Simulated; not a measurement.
# The perfect armchair TaS2 nanoribbon (N = 5, bare edges), part 2 of 4

Aim: is the armchair TaS2 nanoribbon (N = 5, bare edges) a metal or a semiconductor?

DFT PBE, plane waves, PAW; relaxation of a wire's period (the session's first sound run).

So far. Step 2 (Relaxation of atoms and period): The cell's length comes to 5.786 Å with no moment.

## (3) The wire at its relaxed period

This step: DFT PBE, plane waves, PAW; channels and complex bands of a perfect wire.

At the relaxed period the Bloch states of the perfect wire are found at each energy: those that move forward count the open channels, and those that decay describe how a disturbance dies away inside the wire itself. An energy step of 0.035 eV is under the 0.039 eV that the program asks for its thermal average at 300 K.

Contents of input.yaml:

```yaml
crystal:
  lattice:
    - [13.68, 0.0, 0.0]
    - [0.0, 10.14, 0.0]
    - [0.0, 0.0, 5.7864412976]
  atoms:
    - { symbol: Ta, position: [0.276634795, 0.5, 0.057213241] }
    - { symbol: Ta, position: [0.5, 0.5, 0.007418683] }
    - { symbol: Ta, position: [0.723365205, 0.5, 0.057213241] }
    - { symbol: S, position: [0.260284255, 0.66891913, 0.321787208] }
    - { symbol: S, position: [0.260284255, 0.33108087, 0.321787208] }
    - { symbol: S, position: [0.5, 0.654131619, 0.332249479] }
    - { symbol: S, position: [0.5, 0.345868381, 0.332249479] }
    - { symbol: S, position: [0.739715745, 0.66891913, 0.321787208] }
    - { symbol: S, position: [0.739715745, 0.33108087, 0.321787208] }
    - { symbol: Ta, position: [0.376225224, 0.5, 0.48554128] }
    - { symbol: Ta, position: [0.623774776, 0.5, 0.48554128] }
    - { symbol: S, position: [0.375512926, 0.654293346, 0.822189454] }
    - { symbol: S, position: [0.375512926, 0.345706654, 0.822189454] }
    - { symbol: S, position: [0.624487074, 0.654293346, 0.822189454] }
    - { symbol: S, position: [0.624487074, 0.345706654, 0.822189454] }
kpoints:
  mp_grid: { grid: [1, 1, 14] }
  band_path: { path: ["Γ", Z], npoints: 50 }
scf:
  occupations: { method: fermi_dirac, width: 0.05 }
hamiltonian:
  xc: pbe
output:
  transmission:
    e_range: [-2, 2]
    de: 0.035
    kmesh: [1, 1]
    reduced_basis: true
    leads: [[0, 0]]
  dos: { e_range: [-5, 4] }
  write_potential: true
  write_density: true
  volumetric_format: npy
  elf: true
```

The run is started by

```sh
dft run input.yaml --threads 4 --pin off --max-ram 16384MiB --backend cpu --events-out ev --progress --plain --runs-dir out
```

Numbers of over 12 decimals in the logs are rounded to 6 here.

What it wrote:

```text
[...]
Crystal: 15 atoms, lattice volume = 802.667 Å³
Basis set: ecut = 420 eV, 15683 PW (Γ)
Bands: 78, of which v1, the nominal top of the filled ones, is band 63 counted from 1 (62 counted from 0)
Symmetry: 4 space group operations
[...]
k-points: 8 of 14 (time reversal used)
[...]
SCF iter   1: F=—  HF=-58692.740897 eV  |F-HF|=—  |Δ(HF+E_count)|=         —  Δρ=4.30e-3  dr2=1.60e-1  ethr=1.77e-3  ⟨swp⟩=9.0  Hψ=3085  notcnv=0  defer=2
[...]
SCF iter  10: F=-58692.737817 eV  HF=-58692.737817 eV  |F-HF|=1.16e-8  |Δ(HF+E_count)|=   8.88e-8  Δρ=2.22e-6  dr2=4.79e-8  ethr=8.00e-11  ⟨swp⟩=12.4  Hψ=2106  notcnv=0
SCF 1 converged in 10 iterations: F = -58692.737817 eV  dr2 = 4.79e-8
[...]
NSCF: frozen V_eff on 51 k-points
transmission: 8 of 48 steps passed
transmission: 16 of 48 steps passed
[...]
transmission: 48 of 48 steps passed
WARN: The output density's exchange-correlation potential varies sharply where the density is thin. Do not read a vacuum level from v_tot or v_xc, or from such a field of the output density. On a cell that repeats whose density bears no net charge and no dipole along the vacuum's axis use v_es (v_loc + v_h of the components); under efield.dipole_correction with no amplitude use v_es + v_field, which holds any externa [...]
Second SCF, for the conductance: iteration 1, dr2 8.337e-4 eV
Second SCF, for the conductance: iteration 2, dr2 1.063e-4 eV
Second SCF, for the conductance: iteration 3, dr2 1.728e-4 eV
Second SCF, for the conductance: iteration 4, dr2 6.160e-6 eV
Second SCF, for the conductance: iteration 5, dr2 1.090e-6 eV
Second SCF, for the conductance: iteration 6, dr2 1.475e-7 eV
Second SCF, for the conductance: iteration 7, dr2 1.763e-8 eV
transmission: 8 of 48 steps passed
transmission: 16 of 48 steps passed
[...]
transmission: 48 of 48 steps passed
SCF converged after 10 iterations
Free energy (F): -58692.737817 eV
[...]
Internal energy: -58692.694402 eV  (E = F + TS)
E sigma→0 (E₀):  -58692.716109 eV
Entropy (-TS):   -0.043415 eV (-2.894 meV/atom)
Fermi energy:    0.133150 eV
[...]
--- Band table (eV; the first three rows and the last of 8) ---
  k-point 0: bands = [... 59 lower, -0.5697, -0.4421, -0.3836, 0.1896, 0.9647, 1.1920, 1.5353, 1.6553, ... 11 higher]
  k-point 1: bands = [... 59 lower, -0.5802, -0.4348, -0.4084, 0.1977, 0.9868, 1.1670, 1.5513, 1.6457, ... 11 higher]
  k-point 2: bands = [... 59 lower, -0.6092, -0.4738, -0.4144, 0.2104, 1.0423, 1.1066, 1.5942, 1.6144, ... 11 higher]
  k-point 7: bands = [... 59 lower, -0.7054, -0.6399, -0.3080, -0.0917, 0.9066, 1.0349, 1.6078, 1.7038, ... 11 higher]
--- Transmission ---
  basis      : 1209 plane waves across, 8 finite elements along
  points     : 1, standing for a mesh of 1 x 1
  filling    : by a second SCF (7 iterations) under fermi_dirac of width 0.025852 eV on a mesh of 1 x 1 x 19, whose Fermi level is 0.151188 eV
  energies   : 115 from -2.000000 to 1.990000 eV about the Fermi level, 0.035000 eV apart; the leads are filled to 0.000000 eV, and channels, transmission and decay are at -0.005000 eV
  crystal 0  : S10Ta5, at the sites [0, 0], period 5.7864 Å: whole cells are its period
    offset         : up to 0.0000 Å between an atom of the period and one for which it stands
    filled         : 0.1 meV under the level at which it is neutral
    channels       : 1.000000e0 a spin
    conductance    : 5.6592e13 S/m² at 300 K; may be off by some 0.1 % by where its bands' edges are placed, 0.0 % from the distance to neutral
```

It took 18 min on 4 threads of Arm Neoverse V2, shared host; peak memory 3.6 GiB.

The column dr2 measures how far the density is from self-consistency, as an energy; F and HF (Harris–Foulkes) agree once it is small.

Numbers from this step:

```yaml
energy_at_zero_smearing: -58692.7161 eV
channels_at_the_energy_nearest_the_fermi_level_one_spin: 1
conductance_of_the_lead_as_this_run_defines_it: 1.013 G₀
band_gap: 0 eV
```

The open channels of the lead, one spin by energy, zero at the Fermi level:

energy (eV), open channels of the lead, one spin and a bar:
```
    -2.00       1.00 ########
    -1.90       2.00 ###############
    -1.79       3.00 ######################
    -1.69       2.00 ###############
    -1.58       1.00 ########
    -1.48       2.00 ###############
    -1.37       2.00 ###############
    -1.23       2.00 ###############
    -1.12       1.00 ########
    -1.02       0.00 
    -0.92       1.00 ########
    -0.81       3.00 ######################
    -0.70       1.00 ########
    -0.60       1.00 ########
    -0.49       1.00 ########
    -0.39       0.00 
    -0.28       0.00 
    -0.18       1.00 ########
    -0.07       1.00 ########
    -0.01       1.00 ########
     0.07       0.00 
     0.17       0.00 
     0.28       0.00 
     0.38       0.00 
     0.48       0.00 
     0.59       0.00 
     0.69       0.00 
     0.80       1.00 ########
     0.91       3.00 ######################
     1.01       1.00 ########
     1.11       0.00 
     1.22       0.00 
     1.36       0.00 
     1.47       4.00 ##############################
     1.57       4.00 ##############################
     1.68       1.00 ########
     1.78       0.00 
     1.89       1.00 ########
     1.99       2.00 ###############
```

The slowest values at each energy, most degenerate partners merged, listed up to 1.5 1/Å. Table of Im kz of the slowest decaying states by energy, zero at the Fermi level:

| energy (eV) | decay 1 (Å⁻¹) | decay 2 (Å⁻¹) | decay 3 (Å⁻¹) | decay 4 (Å⁻¹) |
| --- | --- | --- | --- | --- |
| -2.000 | 0.0954 | 0.110 | 0.118 | 0.171 |
| -1.790 | 0.167 | 0.183 | 0.204 | 0.210 |
| -1.615 | 0.110 | 0.163 | 0.171 | 0.209 |
| -1.405 | 0.0130 | 0.129 | 0.178 | 0.242 |
| -1.195 | 0.0672 | 0.108 | 0.138 | 0.231 |
| -0.985 | 0.113 | 0.127 | 0.130 | 0.158 |
| -0.810 | 0.183 | 0.202 | 0.225 | 0.273 |
| -0.600 | 0.0738 | 0.172 | 0.233 | 0.237 |
| -0.390 | 0.127 | 0.177 | 0.249 | 0.273 |
| -0.215 | 0.228 | 0.278 | 0.305 | 0.313 |
| -0.005 | 0.143 | 0.251 | 0.276 | 0.308 |
| 0.205 | 0.17 | 0.265 | 0.291 | 0.296 |
| 0.415 | 0.216 | 0.243 | 0.257 | 0.323 |
| 0.590 | 0.204 | 0.209 | 0.224 | 0.277 |
| 0.800 | 0.0550 | 0.168 | 0.214 | 0.316 |
| 1.010 | 0.0896 | 0.261 | 0.276 | 0.352 |
| 1.185 | 0.135 | 0.141 | 0.241 | 0.274 |
| 1.395 | 0.0672 | 0.184 | 0.211 | 0.269 |
| 1.605 | 0.0481 | 0.189 | 0.230 | 0.239 |
| 1.815 | 0.0713 | 0.137 | 0.179 | 0.235 |

The electronic bands at the labelled points (eV, zero at the Fermi level):

| point | band 59 | band 60 | band 61 | band 62 | band 63 | band 64 | band 65 | band 66 |
| --- | --- | --- | --- | --- | --- | --- | --- | --- |
| Γ | -0.86 | -0.70 | -0.58 | -0.52 | 0.06 | 0.83 | 1.06 | 1.40 |
| halfway | -0.88 | -0.80 | -0.73 | -0.50 | 0.04 | 0.88 | 0.98 | 1.44 |
| Z | -0.94 | -0.84 | -0.77 | -0.44 | -0.22 | 0.77 | 0.90 | 1.47 |

ELF in the cb plane at fractional x = 0.376, with atoms of Ta and S within 0.2 Å of it. It is the smooth field of the valence electrons, not physical close to the nuclei.

Values, 24 rows by 16 columns, each cell a mean:
```
0.00 0.00 0.00 0.00 0.00 0.00 0.00 0.00 0.00 0.00 0.00 0.00 0.00 0.00 0.00 0.00
0.00 0.00 0.00 0.00 0.00 0.00 0.00 0.00 0.00 0.00 0.00 0.01 0.03 0.04 0.03 0.01
0.01 0.00 0.00 0.00 0.00 0.00 0.00 0.00 0.00 0.00 0.02 0.09 0.19 0.24 0.18 0.07
0.05 0.01 0.00 0.01 0.01 0.01 0.01 0.00 0.00 0.01 0.07 0.30 0.49 0.55 0.47 0.26
0.17 0.02 0.01 0.01 0.02 0.02 0.02 0.01 0.01 0.03 0.22 0.60 0.77 0.81 0.76 0.56
0.37 0.06 0.01 0.03 0.04 0.05 0.04 0.03 0.02 0.08 0.45 0.80 0.90 0.92 0.90 0.78
0.54 0.12 0.03 0.04 0.07 0.09 0.09 0.07 0.06 0.19 0.64 0.87 0.90 0.90 0.90 0.85
0.62 0.18 0.05 0.06 0.10 0.14 0.15 0.13 0.12 0.32 0.74 0.83 0.52 0.28 0.56 0.80
0.64 0.24 0.09 0.10 0.13 0.16 0.16 0.13 0.13 0.33 0.76 0.84 0.40 0.10 0.43 0.79
0.57 0.27 0.18 0.19 0.17 0.12 0.17 0.28 0.29 0.25 0.55 0.82 0.74 0.62 0.74 0.78
0.40 0.35 0.41 0.43 0.26 0.21 0.55 0.66 0.65 0.57 0.32 0.49 0.60 0.60 0.60 0.55
0.33 0.46 0.61 0.63 0.37 0.41 0.69 0.31 0.27 0.67 0.40 0.17 0.23 0.24 0.26 0.28
0.35 0.42 0.55 0.56 0.33 0.33 0.68 0.51 0.47 0.66 0.36 0.27 0.38 0.39 0.39 0.37
0.48 0.30 0.29 0.30 0.21 0.14 0.35 0.56 0.55 0.40 0.38 0.69 0.73 0.69 0.72 0.69
0.62 0.25 0.12 0.13 0.15 0.14 0.13 0.14 0.14 0.26 0.69 0.85 0.61 0.36 0.62 0.80
0.63 0.22 0.06 0.08 0.12 0.16 0.17 0.14 0.14 0.36 0.77 0.82 0.34 0.04 0.38 0.78
0.59 0.15 0.04 0.05 0.08 0.11 0.12 0.10 0.09 0.26 0.70 0.86 0.77 0.67 0.79 0.84
0.47 0.09 0.02 0.03 0.05 0.07 0.06 0.04 0.03 0.13 0.56 0.85 0.92 0.93 0.92 0.83
0.27 0.04 0.01 0.02 0.03 0.03 0.03 0.02 0.01 0.05 0.34 0.73 0.86 0.88 0.85 0.69
0.10 0.01 0.01 0.01 0.02 0.02 0.01 0.01 0.00 0.02 0.14 0.46 0.65 0.70 0.64 0.42
0.03 0.00 0.00 0.00 0.01 0.01 0.00 0.00 0.00 0.00 0.04 0.18 0.34 0.39 0.32 0.15
0.01 0.00 0.00 0.00 0.00 0.00 0.00 0.00 0.00 0.00 0.01 0.04 0.10 0.13 0.09 0.03
0.00 0.00 0.00 0.00 0.00 0.00 0.00 0.00 0.00 0.00 0.00 0.00 0.01 0.01 0.01 0.00
0.00 0.00 0.00 0.00 0.00 0.00 0.00 0.00 0.00 0.00 0.00 0.00 0.00 0.00 0.00 0.00
```
Columns run along c (5.8 Å), rows up along b (10.1 Å). Atoms in or near the plane, at fractional coordinates: Ta at (0.49, 0.50), S at (0.82, 0.65), S at (0.82, 0.35).

Electrostatic potential energy in the cb plane at fractional x = 0.376, with atoms of Ta and S within 0.2 Å of it. With pseudopotentials it is smooth inside the atoms' cores, unlike the true potential.

Ten even steps from '0' (-39 eV) to '9' (6 eV), each cell a mean:
```
9999999999999999
9999999999999999
9999999999999999
9999999999999999
9999999999999999
9999999999998889
9999999999973247
8999999999830104
8999998888730204
8999986446762136
8889862001577778
8888840000378888
8888840000478888
8899874113675568
8999987667741015
8999999998821203
8999999999851015
9999999999986578
9999999999999999
9999999999999999
9999999999999999
9999999999999999
9999999999999999
9999999999999999
```
Columns run along c (5.8 Å; values clipped at the 3rd and 97th percentile), rows up along b (10.1 Å). Atoms in or near the plane, at fractional coordinates: Ta at (0.49, 0.50), S at (0.82, 0.65), S at (0.82, 0.35).

Valence density in the cb plane at fractional x = 0.376, with atoms of Ta and S within 0.2 Å of it. It is the smooth field of the valence electrons, not physical close to the nuclei.

Values in e/Å³, 24 rows by 16 columns, each cell a mean:
```
0.0 0.0 0.0 0.0 0.0 0.0 0.0 0.0 0.0 0.0 0.0 0.0 0.0 0.0 0.0 0.0
0.0 0.0 0.0 0.0 0.0 0.0 0.0 0.0 0.0 0.0 0.0 0.0 0.0 0.0 0.0 0.0
0.0 0.0 0.0 0.0 0.0 0.0 0.0 0.0 0.0 0.0 0.0 0.0 0.0 0.0 0.0 0.0
0.0 0.0 0.0 0.0 0.0 0.0 0.0 0.0 0.0 0.0 0.0 0.0 0.0 0.0 0.0 0.0
0.0 0.0 0.0 0.0 0.0 0.0 0.0 0.0 0.0 0.0 0.0 0.0 0.1 0.1 0.1 0.0
0.1 0.0 0.0 0.0 0.0 0.0 0.0 0.0 0.0 0.0 0.1 0.2 0.3 0.4 0.3 0.2
0.2 0.1 0.0 0.0 0.1 0.1 0.1 0.1 0.0 0.1 0.2 0.5 0.9 1.1 0.9 0.5
0.3 0.1 0.1 0.1 0.1 0.1 0.1 0.1 0.1 0.2 0.4 0.9 0.9 0.6 1.0 0.8
0.4 0.1 0.1 0.1 0.1 0.2 0.2 0.2 0.2 0.2 0.5 1.0 0.9 0.4 0.9 0.9
0.3 0.2 0.1 0.1 0.2 0.2 0.4 0.8 0.8 0.5 0.5 0.8 1.0 1.0 1.0 0.7
0.3 0.2 0.2 0.2 0.2 0.5 1.9 3.3 3.4 2.1 0.7 0.5 0.5 0.5 0.5 0.4
0.3 0.3 0.3 0.3 0.3 1.0 3.5 4.1 4.0 3.7 1.1 0.3 0.2 0.2 0.3 0.3
0.3 0.3 0.3 0.2 0.3 0.8 2.9 4.1 4.1 3.2 1.0 0.4 0.3 0.3 0.3 0.3
0.3 0.2 0.2 0.2 0.2 0.3 1.0 2.0 2.0 1.2 0.6 0.6 0.8 0.8 0.7 0.5
0.4 0.2 0.1 0.1 0.1 0.2 0.3 0.3 0.3 0.3 0.5 1.0 1.1 0.9 1.0 0.8
0.3 0.1 0.1 0.1 0.1 0.1 0.1 0.1 0.1 0.2 0.5 1.0 0.8 0.3 0.8 0.9
0.2 0.1 0.0 0.1 0.1 0.1 0.1 0.1 0.1 0.1 0.3 0.8 1.1 1.0 1.0 0.7
0.1 0.0 0.0 0.0 0.0 0.1 0.0 0.0 0.0 0.1 0.1 0.3 0.6 0.7 0.6 0.3
0.0 0.0 0.0 0.0 0.0 0.0 0.0 0.0 0.0 0.0 0.0 0.1 0.2 0.2 0.2 0.1
0.0 0.0 0.0 0.0 0.0 0.0 0.0 0.0 0.0 0.0 0.0 0.0 0.0 0.0 0.0 0.0
0.0 0.0 0.0 0.0 0.0 0.0 0.0 0.0 0.0 0.0 0.0 0.0 0.0 0.0 0.0 0.0
0.0 0.0 0.0 0.0 0.0 0.0 0.0 0.0 0.0 0.0 0.0 0.0 0.0 0.0 0.0 0.0
0.0 0.0 0.0 0.0 0.0 0.0 0.0 0.0 0.0 0.0 0.0 0.0 0.0 0.0 0.0 0.0
0.0 0.0 0.0 0.0 0.0 0.0 0.0 0.0 0.0 0.0 0.0 0.0 0.0 0.0 0.0 0.0
```
Columns run along c (5.8 Å), rows up along b (10.1 Å). Atoms in or near the plane, at fractional coordinates: Ta at (0.49, 0.50), S at (0.82, 0.65), S at (0.82, 0.35).

By hand: the program gives 5.6592 × 10^13 S/m² over the cell's cross-section of 138.72 Å² = 1.387 × 10^-18 m², so one cell conducts 7.850 × 10^-5 S. Divided by G0 = 2e²/h = 7.748 × 10^-5 S this is 1.01 G0, a resistance of 12.7 kΩ.

At the computed energy nearest the Fermi level there are 1 channel a spin, and the thermal average gives 1.01 G₀.

## (4) Another level of theory, level LDA, functional LDA

This step: DFT LDA, plane waves, PAW; bands of a perfect wire at the PBE geometry.

The atoms stay at the PBE geometry and the functional changes. At fixed atoms LDA and the gradient-corrected functionals usually give like bands; this run checks that. Against the first PBE run of this kind, the mesh along the wire has 11 points against 14.

input.yaml, as its differences from that of step 3:

```diff
@@ -22,3 +22,3 @@
 kpoints:
-  mp_grid: { grid: [1, 1, 14] }
+  mp_grid: { grid: [1, 1, 11] }
   band_path: { path: ["Γ", Z], npoints: 50 }
@@ -27,14 +27,2 @@
 hamiltonian:
-  xc: pbe
-output:
-  transmission:
-    e_range: [-2, 2]
-    de: 0.035
-    kmesh: [1, 1]
-    reduced_basis: true
-    leads: [[0, 0]]
-  dos: { e_range: [-5, 4] }
-  write_potential: true
-  write_density: true
-  volumetric_format: npy
-  elf: true
+  xc: lda
```

What it wrote:

```text
[...]
Crystal: 15 atoms, lattice volume = 802.667 Å³
Basis set: ecut = 420 eV, 15683 PW (Γ)
Bands: 78, of which v1, the nominal top of the filled ones, is band 63 counted from 1 (62 counted from 0)
Symmetry: 4 space group operations
[...]
k-points: 6 of 11 (time reversal used)
[...]
SCF iter   1: F=—  HF=-57117.880026 eV  |F-HF|=—  |Δ(HF+E_count)|=         —  Δρ=5.42e-3  dr2=3.67e-1  ethr=1.77e-3  ⟨swp⟩=8.8  Hψ=2279  notcnv=0  defer=2
[...]
SCF iter  10: F=-57117.829193 eV  HF=-57117.829193 eV  |F-HF|=1.19e-8  |Δ(HF+E_count)|=   1.91e-7  Δρ=2.61e-6  dr2=6.05e-8  ethr=8.00e-11  ⟨swp⟩=10.7  Hψ=1793  notcnv=0
SCF 1 converged in 10 iterations: F = -57117.829193 eV  dr2 = 6.05e-8
[...]
SCF converged after 10 iterations
Free energy (F): -57117.829193 eV
[...]
Internal energy: -57117.785241 eV  (E = F + TS)
E sigma→0 (E₀):  -57117.807217 eV
Entropy (-TS):   -0.043952 eV (-2.930 meV/atom)
Fermi energy:    -0.124180 eV
[...]
--- Band table (eV; the first three rows and the last of 6) ---
  k-point 0: bands = [... 59 lower, -0.7717, -0.6442, -0.6045, -0.0725, 0.6790, 0.9056, 1.2503, 1.3504, ... 11 higher]
  k-point 1: bands = [... 59 lower, -0.7884, -0.6449, -0.6320, -0.0591, 0.7152, 0.8686, 1.2740, 1.3338, ... 11 higher]
  k-point 2: bands = [... 59 lower, -0.8316, -0.7426, -0.5988, -0.0479, 0.7871, 0.7940, 1.2913, 1.3393, ... 11 higher]
  k-point 5: bands = [... 59 lower, -0.9157, -0.8438, -0.5024, -0.3320, 0.6294, 0.7671, 1.2867, 1.3900, ... 11 higher]
```

Wall time 50 s (4 threads); peak memory 2.7 GiB.

This step gave:

```
energy at zero smearing : -57117.8072 eV
```

Electronic bands along the path, in eV, zero at the Fermi level:

| point | band 59 | band 60 | band 61 | band 62 | band 63 | band 64 | band 65 | band 66 |
| --- | --- | --- | --- | --- | --- | --- | --- | --- |
| Γ | -0.83 | -0.65 | -0.52 | -0.48 | 0.05 | 0.80 | 1.03 | 1.37 |
| halfway | -0.84 | -0.74 | -0.69 | -0.44 | 0.05 | 0.85 | 0.96 | 1.41 |
| Z | -0.90 | -0.79 | -0.71 | -0.38 | -0.23 | 0.75 | 0.89 | 1.41 |

Bands cross the Fermi level, as under PBE at the relaxed period.

## (5) Levels at the same atoms, level PBEsol, functional PBEsol

This step: DFT PBEsol, plane waves, PAW; bands of a perfect wire at the PBE geometry.

The atoms stay at the PBE geometry and the functional changes. At fixed atoms LDA and the gradient-corrected functionals usually give like bands; this run checks that. Against the first PBE run of this kind, the mesh along the wire has 11 points against 14.

input.yaml, as its differences from that of step 4:

```diff
@@ -27,2 +27,2 @@
 hamiltonian:
-  xc: lda
+  xc: pbesol
```

What it wrote:

```text
[...]
Crystal: 15 atoms, lattice volume = 802.667 Å³
Basis set: ecut = 420 eV, 15683 PW (Γ)
Bands: 78, of which v1, the nominal top of the filled ones, is band 63 counted from 1 (62 counted from 0)
Symmetry: 4 space group operations
[...]
k-points: 6 of 11 (time reversal used)
[...]
--- Band table (eV; the first three rows and the last of 6) ---
  k-point 0: bands = [... 59 lower, -0.6044, -0.4767, -0.4202, 0.1272, 0.8955, 1.1238, 1.4700, 1.5923, ... 11 higher]
  k-point 1: bands = [... 59 lower, -0.6218, -0.4649, -0.4616, 0.1408, 0.9313, 1.0853, 1.4947, 1.5742, ... 11 higher]
  k-point 2: bands = [... 59 lower, -0.6663, -0.5602, -0.4331, 0.1501, 1.0008, 1.0089, 1.5257, 1.5632, ... 11 higher]
  k-point 5: bands = [... 59 lower, -0.7382, -0.6794, -0.3416, -0.1417, 0.8396, 0.9738, 1.5256, 1.6237, ... 11 higher]
[key lines of the parts left out:]
SCF converged after 10 iterations
Free energy (F): -57891.974766 eV
Fermi energy:    0.072153 eV
```

Elapsed: 50 s, on 4 threads; peak memory 2.7 GiB.

Numbers from this step:

| Property | Result |
| --- | --- |
| energy at zero smearing | -57891.9533 eV |

The electronic bands at the labelled points (eV, zero at the Fermi level):

| point | band 59 | band 60 | band 61 | band 62 | band 63 | band 64 | band 65 | band 66 |
| --- | --- | --- | --- | --- | --- | --- | --- | --- |
| Γ | -0.84 | -0.68 | -0.55 | -0.49 | 0.06 | 0.82 | 1.05 | 1.40 |
| halfway | -0.86 | -0.77 | -0.71 | -0.48 | 0.05 | 0.87 | 0.97 | 1.44 |
| Z | -0.92 | -0.81 | -0.75 | -0.41 | -0.23 | 0.76 | 0.90 | 1.45 |

Bands cross the Fermi level, as under PBE at the relaxed period.

(Part 2 of 4 ends here.)

[Logs are printed without paths, hosts, clocks, repeated set-up lines and the standing remarks that a program may print on its own settings, such as how far it seeks lower states.]

[Hosts, paths, dates, database ids (printed as entryN), source tags and the programs' standing remarks are cut or masked in the printed files.]
